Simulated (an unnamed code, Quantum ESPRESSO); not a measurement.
# STM maps of GaP(110), 5 layers, part 4 of 4

Wanted: constant-height and constant-current maps of GaP(110), 5 layers.

Quantum ESPRESSO 7.5; plane-wave DFT, PBE, GBRV ultrasoft pseudopotentials; geometry and cross-check by the unnamed code with PAW datasets.

So far. Step 2 (Geometry from the unnamed code): The relaxation lowers the energy by 140 meV an atom. Held were the atoms numbered 5 and 6; the forces quoted are those on the free ones. Step 4 (Potential by pp.x): The vacuum is flat to 0.1 meV/Å, so its level is well defined. Inside the slab the curve depends on the local part of the pseudopotentials; only the vacuum level has a meaning of its own.

## (9) Cross-check with the unnamed code

As a check, the same structure is run in the unnamed code.

Level of this step: plane-wave DFT, PBE, unnamed-code PAW (unnamed code).

The input, input.yaml:

```yaml
crystal:
  lattice:
    - [5.51, 0.0, 0.0]
    - [0.0, 3.8961583643, 0.0]
    - [0.0, 0.0, 23.7923167287]
  atoms:
    - { symbol: Ga, position: [0.0664769757, 0.0, 0.3540292901] }
    - { symbol: P, position: [0.2745344388, 0.5, 0.3280812426] }
    - { symbol: Ga, position: [0.4928756699, 0.5, 0.4154825235] }
    - { symbol: P, position: [0.7436582075, 0.0, 0.4184471148] }
    - { symbol: Ga, position: [0.0, 0.0, 0.5] }
    - { symbol: P, position: [0.25, 0.5, 0.5] }
    - { symbol: Ga, position: [0.4928756699, 0.5, 0.5845174765] }
    - { symbol: P, position: [0.7436582075, 0.0, 0.5815528852] }
    - { symbol: Ga, position: [0.0664769757, 0.0, 0.6459707099] }
    - { symbol: P, position: [0.2745344388, 0.5, 0.6719187574] }
kpoints:
  mp_grid: { grid: [8, 12, 1] }
hamiltonian:
  xc: pbe
scf:
  occupations: { method: fermi_dirac, width: 0.05 }
  convergence: { dr2_threshold: 1.0e-08 }
output:
  band_densities:
    - { e_range: [-2.0, 0.0] }
    - { e_range: [0.0, 2.0] }
    - { e_range: [-1.0, 0.0] }
  write_potential: true
  write_density: true
  volumetric_format: npy
```

On the command line:

```console
$ dft run input.yaml --threads 8 --pin off --max-ram 16384MiB --backend cpu --events-out ev --progress --plain --runs-dir out
```

Numbers of over 12 decimals in the logs are rounded to 6 here.

The program printed:

```text
[...]
Crystal: 10 atoms, lattice volume = 510.769 Å³
Basis set: ecut = 420 eV, 10021 PW (Γ)
Bands: 55, of which v1, the nominal top of the filled ones, is band 45 counted from 1 (44 counted from 0)
Symmetry: 4 space group operations
[...]
k-points: 35 of 96 (time reversal used)
[...]
SCF iter   1: F=—  HF=-22695.787687 eV  |F-HF|=—  |Δ(HF+E_count)|=         —  Δρ=1.89e-3  dr2=8.82e-2  ethr=1.77e-3  ⟨swp⟩=11.0  Hψ=10252  notcnv=0  defer=12
[...]
SCF iter   9: F=-22695.773207 eV  HF=-22695.773207 eV  |F-HF|=4.35e-9  |Δ(HF+E_count)|=   3.12e-9  Δρ=9.94e-7  dr2=4.68e-9  ethr=1.11e-11  ⟨swp⟩=13.9  Hψ=8491  notcnv=0
SCF 1 converged in 9 iterations: F = -22695.773207 eV  dr2 = 4.68e-9
[...]
SCF converged after 9 iterations
Free energy (F): -22695.773207 eV
[...]
Internal energy: -22695.773206 eV  (E = F + TS)
E sigma→0 (E₀):  -22695.773206 eV
Entropy (-TS):   -0.000001 eV (-0.000 meV/atom)
Fermi energy:    0.063679 eV
[...]
--- Band table (eV; the first three rows and the last of 35) ---
  k-point 0: bands = [... 41 lower, -0.9019, -0.8313, -0.7786, -0.4692, 1.2648, 1.3476, 1.7475, 2.0871, ... 6 higher]
  k-point 1: bands = [... 41 lower, -1.0833, -1.0785, -0.8862, -0.7507, 1.4971, 1.7694, 2.1688, 2.2324, ... 6 higher]
  k-point 2: bands = [... 41 lower, -1.7376, -1.5418, -1.0024, -0.8833, 1.5898, 2.3145, 2.3276, 2.6830, ... 6 higher]
  k-point 34: bands = [... 41 lower, -2.1169, -1.8015, -1.1480, -0.9655, 0.8974, 2.0129, 2.2272, 2.7756, ... 6 higher]
--- Band densities, each state counted as filled ---
  window                                       electrons  max residual (eV)  cut levels
  e_range: [-2, 0]                              8.104167             1.2e-5           0
  e_range: [0, 2]                               4.604167             3.3e-4           0
  e_range: [-1, 0]                              1.500000             1.2e-5           0
```

It took 20 s on 8 threads of Arm Neoverse V1, shared host; peak memory 2 GiB; 2.5 min of CPU time.

Read from the output:

- free energy: -22695.7732 eV
- Fermi energy: 0.06368 eV
- gap by band count: 1.065 eV
- corrugation, -2 to 0 eV, current set at 3.5 Å: 1.064 Å
- decay constant κ of the states from -2 to 0 eV (the density falls as exp(−2κz)): 1.359 Å⁻¹
- apparent barrier height (κ/0.512)², -2 to 0 eV: 7.038 eV
- corrugation, 0 to 2 eV, current set at 3.5 Å: 0.6919 Å
- decay constant κ of the states from 0 to 2 eV (the density falls as exp(−2κz)): 1.048 Å⁻¹
- apparent barrier height (κ/0.512)², 0 to 2 eV: 4.182 eV
- corrugation, -1 to 0 eV, current set at 3.5 Å: 1.023 Å
- decay constant κ of the states from -1 to 0 eV (the density falls as exp(−2κz)): 1.270 Å⁻¹
- apparent barrier height (κ/0.512)², -1 to 0 eV: 6.149 eV

Tip height over the top atom over a1 and a2. Window -2 to 0 eV about the Fermi level; constant current, set by the mean density at 3.5 Å.

Values in Å, 12 rows by 16 columns, each cell a mean:
```
3.18 3.30 3.40 3.47 3.52 3.53 3.51 3.46 3.36 3.25 3.09 2.93 2.82 2.81 2.91 3.04
3.25 3.37 3.48 3.55 3.60 3.61 3.58 3.53 3.44 3.32 3.16 3.00 2.87 2.86 2.96 3.10
3.33 3.46 3.57 3.64 3.68 3.69 3.67 3.62 3.53 3.41 3.25 3.08 2.94 2.93 3.03 3.17
3.41 3.54 3.65 3.72 3.76 3.77 3.75 3.69 3.60 3.48 3.32 3.15 3.01 2.99 3.09 3.24
3.46 3.59 3.70 3.77 3.81 3.82 3.80 3.75 3.65 3.54 3.38 3.21 3.06 3.03 3.14 3.29
3.48 3.61 3.72 3.79 3.83 3.84 3.82 3.77 3.68 3.56 3.40 3.23 3.08 3.05 3.16 3.31
3.47 3.61 3.71 3.78 3.83 3.84 3.81 3.76 3.67 3.55 3.39 3.22 3.07 3.04 3.15 3.31
3.44 3.57 3.68 3.75 3.79 3.80 3.78 3.73 3.63 3.52 3.36 3.19 3.04 3.01 3.12 3.28
3.38 3.51 3.61 3.68 3.73 3.74 3.72 3.66 3.57 3.45 3.29 3.12 2.98 2.96 3.07 3.22
3.30 3.42 3.53 3.60 3.65 3.66 3.63 3.58 3.49 3.37 3.21 3.04 2.91 2.90 3.00 3.14
3.21 3.33 3.44 3.51 3.56 3.57 3.55 3.49 3.40 3.28 3.12 2.96 2.84 2.84 2.93 3.07
3.16 3.28 3.38 3.46 3.50 3.51 3.49 3.44 3.35 3.23 3.07 2.92 2.81 2.80 2.90 3.02
```
Columns: a1 from 0 to 0.975; rows upwards: a2 from 0 to 0.963.

Tip height over the top atom over a1 and a2. Window 0 to 2 eV about the Fermi level; constant current, set by the mean density at 2.5 Å.

Ten even steps from '_' (2.06 Å) to '@' (2.91 Å), each cell a mean:
```
@@@@@@%%%%##**++==--::....______....::--==++**##%%%%@@@@@@@@
@@@@@@%%%%##**++==--::....________..::--==++**##%%%%@@@@@@@@
@@@@@@%%%%##**++==--::....________..::--==++**####%%%%@@@@@@
@@@@%%%%####**++==--::......______..::----++++**##%%%%@@@@@@
%%%%%%####**++====--::......______....::--==++**####%%%%%%%%
%%%%####****++==--::::......______....::--==++****####%%%%%%
######****++==----::::......________..::::--==++****########
##****++++==----::::::........______....::--==++++****######
****++++==----::::::::::......________..::::--==++++********
++++====----::::::::::::......__________..::----==++++++++++
======--::::::::::::::::......__________....::--======++++++
==----::::........::::::......____________..::::--==========
----::::..........::::::......____________..::::----========
----::::..........::::::......____________..::::----========
==----::::........::::::......____________..::::--==========
======--::::::::::::::::......__________....::--======++++++
++++====----::::::::::::......__________..::----==++++++++++
****++++==----::::::::::......________..::::--==++++********
##****++++==----::::::........______....::--==++++****######
######****++==----::::......________..::::--==++****########
%%%%####****++==--::::......______....::--==++****####%%%%%%
%%%%%%####**++====--::......______....::--==++**####%%%%%%%%
@@@@%%%%####**++==--::......______..::----++++**##%%%%@@@@@@
@@@@@@%%%%##**++==--::....________..::--==++**####%%%%@@@@@@
@@@@@@%%%%##**++==--::....________..::--==++**##%%%%@@@@@@@@
@@@@@@%%%%##**++==--::....______....::--==++**##%%%%@@@@@@@@
@@@@@@%%%%##**++==--::....______....::--==++**##%%%%@@@@@@@@
```
Columns: a1 from 0 to 0.975; rows upwards: a2 from 0 to 0.963.

## (10) Ground state, with diagonalization = paro and conv_thr = 1e-06

A sensitivity test on the input.

Level of this step: plane-wave DFT, PBE, GBRV ultrasoft pseudopotentials (Quantum ESPRESSO 7.5).

The input, scf.w0.in:

```
&control
  prefix = 'scf.w0'
  outdir = './out'
  pseudo_dir = './pseudo'
  calculation = 'scf'
  tprnfor = .true.
/
&system
  ibrav = 0
  nat = 10
  ntyp = 2
  ecutwfc = 40
  ecutrho = 200
  occupations = 'smearing'
  smearing = 'gaussian'
  degauss = 0.01
/
&electrons
  conv_thr = 1e-06
  mixing_beta = 0.4
  electron_maxstep = 120
  mixing_mode = 'local-TF'
  diagonalization = 'paro'
/
ATOMIC_SPECIES
  Ga  69.7230  ga_pbe_v1.4.uspp.F.UPF
  P   30.9738  p_pbe_v1.5.uspp.F.UPF
CELL_PARAMETERS angstrom
  5.51000000000000 0.00000000000000 0.00000000000000
  0.00000000000000 3.89615836430000 0.00000000000000
  0.00000000000000 0.00000000000000 23.79231672870000
ATOMIC_POSITIONS crystal
  Ga  0.066476975653 -0.000000000000 0.354029290070
  P   0.274534438825 0.500000000000 0.328081242619
  Ga  0.492875669890 0.500000000000 0.415482523535
  P   0.743658207492 0.000000000000 0.418447114802
  Ga  0.000000000000 0.000000000000 0.500000000000
  P   0.250000000000 0.500000000000 0.500000000000
  Ga  0.492875669890 0.500000000000 0.584517476465
  P   0.743658207492 0.000000000000 0.581552885198
  Ga  0.066476975653 -0.000000000000 0.645970709930
  P   0.274534438825 0.500000000000 0.671918757381
K_POINTS automatic
  4 6 1 0 0 0
```

On the command line:

```console
$ OMP_NUM_THREADS=1 mpirun -n 8 pw.x -nk 2 -in scf.w0.in > scf.w0.out
```

The program printed:

```text
[banner, memory and clock lines left out]
Program PWSCF v.7.5 starts
[citation notice left out]

[...]
Message from routine setup:
[...]
bravais-lattice index     =            0
     lattice parameter (alat)  =      10.4124  a.u.
     unit-cell volume          =    3446.8432 (a.u.)^3
     number of atoms/cell      =           10
     number of atomic types    =            2
     number of electrons       =       120.00
     number of Kohn-Sham states=           72
     kinetic-energy cutoff     =      40.0000  Ry
     charge density cutoff     =     200.0000  Ry
     scf convergence threshold =      1.0E-06
     mixing beta               =       0.4000
     number of iterations used =            8  local-TF  mixing
     Exchange-correlation=  SLA  PW   PBX  PBC
                           (   1   4   3   4   0   0   0)

[...]
PseudoPot. # 1 for Ga read from file:
     ./pseudo/ga_pbe_v1.4.uspp.F.UPF
     Pseudo is Ultrasoft + core correction, Zval = 19.0
     Generated by new atomic code, or converted to UPF format
     Using radial grid of  871 points,  6 beta functions with:
                l(1) =   0
                l(2) =   0
                l(3) =   1
                l(4) =   1
                l(5) =   2
                l(6) =   2
     Q(r) pseudized with  8 coefficients,  rinner =    1.250   1.250   1.250
                                                       1.250   1.250

     PseudoPot. # 2 for P  read from file:
     ./pseudo/p_pbe_v1.5.uspp.F.UPF
     Pseudo is Ultrasoft + core correction, Zval =  5.0
     Generated by new atomic code, or converted to UPF format
     Using radial grid of  903 points,  6 beta functions with:
                l(1) =   0
                l(2) =   0
                l(3) =   1
                l(4) =   1
                l(5) =   2
                l(6) =   2
     Q(r) pseudized with  8 coefficients,  rinner =    1.300   1.300   1.300
                                                       1.300   1.300

     atomic species   valence    mass     pseudopotential
     Ga               19.00    69.72300     Ga( 1.00)
     P                 5.00    30.97380     P ( 1.00)

      4 Sym. Ops. (no inversion) found

[...]
number of k points=    12  Gaussian smearing, width (Ry)=  0.0100
[...]
Dense  grid:   164669 G-vectors     FFT dimensions: (  48,  36, 216)

     Smooth grid:   117757 G-vectors     FFT dimensions: (  45,  30, 192)

     Initial potential from superposition of free atoms

     starting charge     114.9992, renormalised to     120.0000

     negative rho (up, down):  4.513E-03 0.000E+00
     Starting wfcs are   80 randomized atomic wfcs

     Self-consistent Calculation

     iteration #  1     ecut=    40.00 Ry     beta= 0.40
     ParO style diagonalization
     ethr =  1.00E-02,  avg # of iterations =  9.1

     negative rho (up, down):  1.552E-02 0.000E+00

     total energy              =   -2151.62708890 Ry
     estimated scf accuracy    <      38.30818989 Ry

     iteration #  2     ecut=    40.00 Ry     beta= 0.40
     ParO style diagonalization
[...]
negative rho (up, down):  2.812E-02 0.000E+00

[...]
total energy              =   -2154.61893419 Ry
     estimated scf accuracy    <       3.13327658 Ry

     iteration #  3     ecut=    40.00 Ry     beta= 0.40
     ParO style diagonalization
[...]
negative rho (up, down):  6.270E-02 0.000E+00

[...]
total energy              =   -2154.30559932 Ry
     estimated scf accuracy    <       0.87022208 Ry

     iteration #  4     ecut=    40.00 Ry     beta= 0.40
     ParO style diagonalization
[...]
negative rho (up, down):  7.255E-02 0.000E+00

[...]
total energy              =   -2154.45309665 Ry
     estimated scf accuracy    <       0.08352012 Ry

     iteration #  5     ecut=    40.00 Ry     beta= 0.40
     ParO style diagonalization
[...]
negative rho (up, down):  7.495E-02 0.000E+00

[...]
total energy              =   -2154.46239967 Ry
     estimated scf accuracy    <       0.02962847 Ry

     iteration #  6     ecut=    40.00 Ry     beta= 0.40
     ParO style diagonalization
[...]
negative rho (up, down):  6.363E-02 0.000E+00

[...]
total energy              =   -2154.45920866 Ry
     estimated scf accuracy    <       0.01091042 Ry

[...]
iteration # 10     ecut=    40.00 Ry     beta= 0.40
     ParO style diagonalization
[...]
negative rho (up, down):  2.296E-03 0.000E+00

[...]
total energy              =   -2154.45700178 Ry
     estimated scf accuracy    <       0.00007842 Ry

     iteration # 11     ecut=    40.00 Ry     beta= 0.40
     ParO style diagonalization
[...]
negative rho (up, down):  1.536E-03 0.000E+00

[...]
total energy              =   -2154.45700214 Ry
     estimated scf accuracy    <       0.00000654 Ry

     iteration # 12     ecut=    40.00 Ry     beta= 0.40
     ParO style diagonalization
[...]
negative rho (up, down):  7.944E-04 0.000E+00

[...]
total energy              =   -2154.45699450 Ry
     estimated scf accuracy    <       0.00000419 Ry

     iteration # 13     ecut=    40.00 Ry     beta= 0.40
     ParO style diagonalization
[...]
negative rho (up, down):  7.275E-04 0.000E+00

[...]
End of self-consistent calculation

          k = 0.0000 0.0000 0.0000 ( 14817 PWs)   bands (ev):

   -94.4024 -94.4024 -94.2533 -94.2532 -94.2250 -94.2250 -94.1697 -94.1589
   -94.1549 -94.0894 -94.0893 -94.0808 -94.0808 -94.0686 -94.0686 -14.7881
   -14.7858 -14.7276 -14.7140 -14.6712 -14.6698 -14.6636 -14.6633 -14.6322
   -14.6317 -14.6310 -14.6035 -14.5678 -14.5417 -14.5272 -14.5194 -14.5091
   -14.4908 -14.4905 -14.4877 -14.4757 -14.4367 -14.4289 -14.4264 -14.4215
   -12.1310 -11.3907 -10.3305  -9.6513  -9.4981  -6.5692  -5.8841  -4.7244
    -3.9646  -3.1622  -2.9176  -2.5217  -2.2990  -1.9859  -1.9535  -1.1800
    -0.6449  -0.5743  -0.5202  -0.2107   1.5216   1.6080   2.0085   2.3451
     2.5818   2.8403   3.5603   3.7393   4.0689   4.1654   4.4111   4.7521

          k = 0.0000 0.2357 0.0000 ( 14735 PWs)   bands (ev):

   -94.4024 -94.4023 -94.2532 -94.2532 -94.2249 -94.2249 -94.1696 -94.1588
   -94.1547 -94.0892 -94.0892 -94.0808 -94.0807 -94.0685 -94.0685 -14.7846
   -14.7819 -14.7244 -14.7129 -14.6758 -14.6758 -14.6643 -14.6634 -14.6429
   -14.6383 -14.6242 -14.5984 -14.5716 -14.5356 -14.5204 -14.5167 -14.5120
   -14.4925 -14.4921 -14.4829 -14.4720 -14.4342 -14.4297 -14.4268 -14.4250
   -11.9056 -11.1779 -10.1339  -9.5109  -9.4430  -6.5286  -5.9594  -4.9016
    -3.9449  -3.3754  -3.1231  -3.0409  -2.7234  -2.4538  -2.0413  -1.9913
    -1.4783  -1.2832  -0.7456  -0.6266   1.8489   2.5740   2.5864   2.9418
     3.0848   3.3468   3.3976   3.9498   3.9988   4.3347   4.7445   4.8611

[...]
the Fermi energy is     0.3239 ev

!    total energy              =   -2154.45699475 Ry
     estimated scf accuracy    <       0.00000034 Ry
     smearing contrib. (-TS)   =      -0.00000000 Ry
     internal energy E=F+TS    =   -2154.45699475 Ry

     The total energy is F=E-TS. E is the sum of the following terms:
     one-electron contribution =   -8732.71931391 Ry
     hartree contribution      =    4374.05154679 Ry
     xc contribution           =    -272.09816600 Ry
     ewald contribution        =    2476.30893837 Ry

     convergence has been achieved in  13 iterations

     negative rho (up, down):  7.275E-04 0.000E+00

     Forces acting on atoms (cartesian axes, Ry/au):

     atom    1 type  1   force =     0.00064651    0.00000000   -0.00018005
     atom    2 type  2   force =     0.00006684    0.00000000    0.00008465
     atom    3 type  1   force =    -0.00045730    0.00000000   -0.00133817
     atom    4 type  2   force =     0.00008284    0.00000000    0.00007995
     atom    5 type  1   force =    -0.00545362    0.00000000    0.00000000
     atom    6 type  2   force =     0.00477584    0.00000000    0.00000000
     atom    7 type  1   force =    -0.00045730    0.00000000    0.00133817
     atom    8 type  2   force =     0.00008284    0.00000000   -0.00007995
     atom    9 type  1   force =     0.00064651   -0.00000000    0.00018005
     atom   10 type  2   force =     0.00006684    0.00000000   -0.00008465

     Total force =     0.007583     Total SCF correction =     0.003124
     SCF correction compared to forces is large: reduce conv_thr to get better values

[...]
```

Beside the run it was changed from:

```csv
quantity,this run,unchanged run,difference
free energy (eV),-29312.88,-29312.88,1.6e-6
SCF iterations,13,15,
```

The free energy moves by +0.00016 meV an atom.

## (11) What came out

| Quantity | Value |
| --- | --- |
| corrugation, -2 to 0 eV, current set at 3.5 Å | 1.13 Å |
| corrugation, 0 to 2 eV, current set at 2.5 Å | 0.86 Å |
| corrugation, 0 to 2 eV, current set at 3.5 Å | 0.72 Å |
| corrugation, -1 to 0 eV, current set at 3.5 Å | 1.07 Å |

What this shows: The largest range of heights, 1.13 Å, belongs to the window -2 to 0 eV. For filled states (-2 to 0 eV) the brightest point lies 0.2 Å, in the plane, from a top P atom, and the map's contrast (largest over least) is 34. For empty states (0 to 2 eV) the brightest point lies 0.5 Å, in the plane, from a lower Ga atom (0.6 Å under the top plane), and the map's contrast (largest over least) is 5.9. A free electron at the Fermi level would decay with κ = 0.512 √4.83 = 1.13 1/Å; the first window decays with 1.35 1/Å, as deeper states and momentum along the surface both add to κ. Corrugations from the two codes differ by at most 0.07 Å. The images are Tersoff-Hamann maps for an s-wave tip at heights below those of a real microscope, with no tip-induced band bending. The Fermi level lies inside the gap, where the smearing puts it; windows count from there.

[Logs are printed without paths, hosts, clocks, repeated set-up lines and the standing remarks that a program may print on its own settings, such as how far it seeks lower states.]

[Hosts, paths, dates, database ids (printed as entryN), source tags and the programs' standing remarks are cut or masked in the printed files.]

[Maps of the electrostatic potential energy from the unnamed code leave out the sawtooth potential of an applied field or a dipole correction, so their vacuum need not be flat; planar profiles and work functions include it.]
